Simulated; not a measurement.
# The MXene W2C1 with S ends: bands and core levels, part 3 of 3

Aim: core-level components, unfolded bands and work function of the MXene W2C1 with S ends. Spin–orbit coupling is left out of the bands unless a step names it.

DFT, PBE, plane-wave PAW, default files, scalar-relativistic (the session's first sound run).

So far, work function, upper face (eV): step 2 (relaxation) 5.08; step 3 (bands by layer) 5.08.

### Step 5. With RPBE (continued)

From the Fermi level. The planar mean, electrostatic potential by z:

```csv
z (Å),"planar mean, electrostatic potential (eV)"
0.0,4.99
0.5,4.99
1.0,4.99
1.5,4.99
2.0,4.99
2.5,4.99
3.0,4.99
3.5,4.99
4.0,4.98
4.5,4.98
5.0,4.97
5.5,4.90
6.0,4.58
6.5,3.06
7.0,-3.42
7.5,-7.66
8.0,-7.13
8.5,-9.49
9.0,-17.2
9.5,-15.6
10.0,-12.5
10.5,-12.7
11.0,-16.6
11.5,-16.3
12.0,-7.97
12.5,-7.56
13.0,-7.31
13.5,-1.79
14.0,3.58
14.5,4.69
15.0,4.92
15.5,4.97
16.0,4.98
16.5,4.99
17.0,4.99
17.5,4.99
18.0,4.99
18.5,4.99
19.0,4.99
19.5,4.99
20.0,4.99
```

Levels are drawn here with a half width of 0.08 eV, so heights of A(k,E) don't compare between steps with other widths.

Side by side:

```csv
quantity,this run,base run,difference
"work function, upper face (eV)",4.9859,5.0841,-0.0982
"work function, lower face (eV)",4.9859,5.0841,-0.0982
```

The two runs differ clearly in the work function, upper face: 4.99 eV against 5.08 eV.

### Step 6. Maps in the surface zone

This step: DFT, PBE, plane-wave PAW, default files, scalar-relativistic.

Analysers record intensity over the zone at fixed energy, so the same weights are taken on a square grid of wave vectors.

Contents of input.yaml:

```yaml
crystal:
  lattice:
    - [6.5463658723, 0.0, 0.0]
    - [-3.2731829361, 5.6693191478, 0.0]
    - [0.0, 0.0, 20.4]
  atoms:
    - { symbol: S, position: [0.0, 0.0, 0.6313716797] }
    - { symbol: S, position: [1.0, 0.5, 0.6313716797] }
    - { symbol: S, position: [0.5, 0.0, 0.6313716797] }
    - { symbol: S, position: [0.5, 0.5, 0.6313716797] }
    - { symbol: W, position: [0.3333333333, 0.6666666667, 0.5521617249] }
    - { symbol: W, position: [0.3333333333, 0.1666666667, 0.5521617249] }
    - { symbol: W, position: [0.8333333333, 0.6666666667, 0.5521617249] }
    - { symbol: W, position: [0.8333333333, 0.1666666667, 0.5521617249] }
    - { symbol: C, position: [0.1666666667, 0.3333333333, 0.5] }
    - { symbol: C, position: [0.1666666667, 0.8333333333, 0.5] }
    - { symbol: C, position: [0.6666666667, 0.3333333333, 0.5] }
    - { symbol: C, position: [0.6666666667, 0.8333333333, 0.5] }
    - { symbol: W, position: [0.0, 0.0, 0.4478382751] }
    - { symbol: W, position: [1.0, 0.5, 0.4478382751] }
    - { symbol: W, position: [0.5, 0.0, 0.4478382751] }
    - { symbol: W, position: [0.5, 0.5, 0.4478382751] }
    - { symbol: S, position: [0.3333333333, 0.6666666667, 0.3686283203] }
    - { symbol: S, position: [0.3333333333, 0.1666666667, 0.3686283203] }
    - { symbol: S, position: [0.8333333333, 0.6666666667, 0.3686283203] }
    - { symbol: S, position: [0.8333333333, 0.1666666667, 0.3686283203] }
kpoints:
  mp_grid: { grid: [6, 6, 1] }
scf:
  occupations: { method: fermi_dirac, width: 0.05 }
  n_extra_bands: 18
hamiltonian:
  xc: pbe
  pseudopotentials: { kind: paw }
output:
  forces: true
  write_potential: true
  volumetric_format: []
  eigenstates:
    kpoints:
      - [0.4007042, 0.4146172, 0.0]
      - [-0.4660212, 0.3479798, 0.0]
      - [-0.3327464, 0.2813424, 0.0]
      - [-0.1994718, 0.2147052, 0.0]
      - [-0.0661972, 0.1480678, 0.0]
      - [0.0670774, 0.0814306, 0.0]
      # [... 163 more points ...]
      - [-0.1332746, 0.0666374, 0.0]
      - [0.0, 0.0, 0.0]
    e_range: [-3.0, 1.5]
    unfold:
      supercell_matrix: [[2, 0, 0], [0, 2, 0], [0, 0, 1]]
      layers:
        axis: 3
        edges: [0.17255, 0.454357, 0.454457, 0.545541, 0.545641, 0.827448]
```

Launch:

```bash
dft run input.yaml --threads 4 --pin off --max-ram 14336MiB --backend cpu --events-out ev --progress --plain --runs-dir out
```

It took 3.9 min on 4 threads of Arm Neoverse V1, shared host; peak memory 6.2 GiB; 15 min of CPU time.

This step gave:

```
free energy               : -91304.7500 eV
energy at zero smearing   : -91304.7150 eV
smearing term TS          : 0.07010 eV
Fermi energy              : 2.676 eV
work function, upper face : 5.084 eV
work function, lower face : 5.084 eV
```

A(k, E = +0.00 eV), top over kx and ky. Zero: Fermi level; centre [0, 0, 0]; axes [1, 0, 0], [0, 1, 0].

Ten even steps from '0' (0.062 eV⁻¹) to '9' (0.926 eV⁻¹):
```
0025325000002000005235200
4311356100013100016531134
6200017510254520157100026
5000004136522256314000005
5100004153532353514000015
6200029300145410039200026
2212546100012100016452122
0015225100002000015225100
0015225100015100015225100
0015344211155511124435100
0018410135643465310148100
1435100016322236100015341
9204000005321235000004029
1435100016322236100015341
0018410135643465310148100
0015344211155511124435100
0015225100015100015225100
0015225100002000015225100
2212546100012100016452122
6200029300145410039200026
5100004153532353514000015
5000004136522256314000005
6200017510254520157100026
4311356100013100016531134
0025325000002000005235200
```
Columns: kx (Å⁻¹) from -1.53 to 1.53; rows upwards: ky (Å⁻¹) from -1.53 to 1.53.

A(k, E = -0.50 eV), top over kx and ky. Zero: Fermi level; centre [0, 0, 0]; axes [1, 0, 0], [0, 1, 0].

Values in eV⁻¹, 12 rows by 16 columns, each cell a mean:
```
0.27 0.38 0.17 0.10 0.31 0.18 0.19 0.32 0.32 0.19 0.18 0.31 0.10 0.17 0.38 0.27
0.22 0.11 0.19 0.30 0.51 0.44 0.23 0.08 0.08 0.23 0.44 0.51 0.30 0.19 0.11 0.22
0.29 0.21 0.27 0.26 0.46 0.32 0.27 0.14 0.14 0.27 0.32 0.46 0.26 0.27 0.21 0.29
0.19 0.32 0.11 0.08 0.27 0.17 0.11 0.34 0.34 0.11 0.17 0.27 0.08 0.11 0.32 0.19
0.12 0.34 0.09 0.12 0.27 0.30 0.15 0.31 0.31 0.15 0.30 0.27 0.12 0.09 0.34 0.12
0.32 0.52 0.33 0.24 0.20 0.22 0.42 0.82 0.82 0.42 0.22 0.20 0.24 0.33 0.52 0.32
0.32 0.52 0.33 0.24 0.20 0.22 0.42 0.82 0.82 0.42 0.22 0.20 0.24 0.33 0.52 0.32
0.12 0.34 0.09 0.12 0.27 0.30 0.15 0.31 0.31 0.15 0.30 0.27 0.12 0.09 0.34 0.12
0.19 0.32 0.11 0.08 0.27 0.17 0.11 0.34 0.34 0.11 0.17 0.27 0.08 0.11 0.32 0.19
0.29 0.21 0.27 0.26 0.46 0.32 0.27 0.14 0.14 0.27 0.32 0.46 0.26 0.27 0.21 0.29
0.22 0.11 0.19 0.30 0.51 0.44 0.23 0.08 0.08 0.23 0.44 0.51 0.30 0.19 0.11 0.22
0.27 0.38 0.17 0.10 0.31 0.18 0.19 0.32 0.32 0.19 0.18 0.31 0.10 0.17 0.38 0.27
```
Columns: kx (Å⁻¹) from -1.53 to 1.53; rows upwards: ky (Å⁻¹) from -1.53 to 1.53.

Levels are drawn here with a half width of 0.2 eV, so heights of A(k,E) don't compare between steps with other widths.

In the map at +0.00 eV the intensity peaks 1.53 Å⁻¹ from the map's centre (the map runs past the first zone), and 41 % of the points pass 30 % of that peak; the grid step of 0.13 Å⁻¹ is coarse against sharp contours.

### Step 7. Outcome

| Item | Value |
| --- | --- |
| work function | 5.08 eV |

What this shows: The Fermi level of the MXene W2C1 with S ends lies 5.08 eV below the vacuum. At 21.2 eV the valence spectrum has its highest listed peaks within 10.8 eV at 0.5 eV (W 5d), 2.1 eV (W 5d), 3.5 eV (W 5d), 5.7 eV (W 5d) and 7.5 eV (W 5d). At 1486.7 eV the valence spectrum has its highest listed peaks within 13 eV at 0.5 eV (W 5d), 0.9 eV (W 5d), 2.1 eV (W 5d), 3.5 eV (W 5d) and 5.6 eV (W 5d). The shell named is the one with most of the intensity, cross sections included, not always the one with most states there. With RPBE, the work function moves from 5.08 to 4.99 eV. The run has no spin polarisation and ends without a clear gap; magnetic or distorted states weren't searched for. Spin–orbit coupling is left out, which matters for the heavy atoms here.

[Logs are printed without paths, hosts, clocks, repeated set-up lines and the standing remarks that a program may print on its own settings, such as how far it seeks lower states.]

[Hosts, paths, dates, database ids (printed as entryN), source tags and the programs' standing remarks are cut or masked in the printed files.]

[Maps of the electrostatic potential energy from the program leave out the sawtooth potential of an applied field or a dipole correction, so their vacuum need not be flat; work functions include it.]
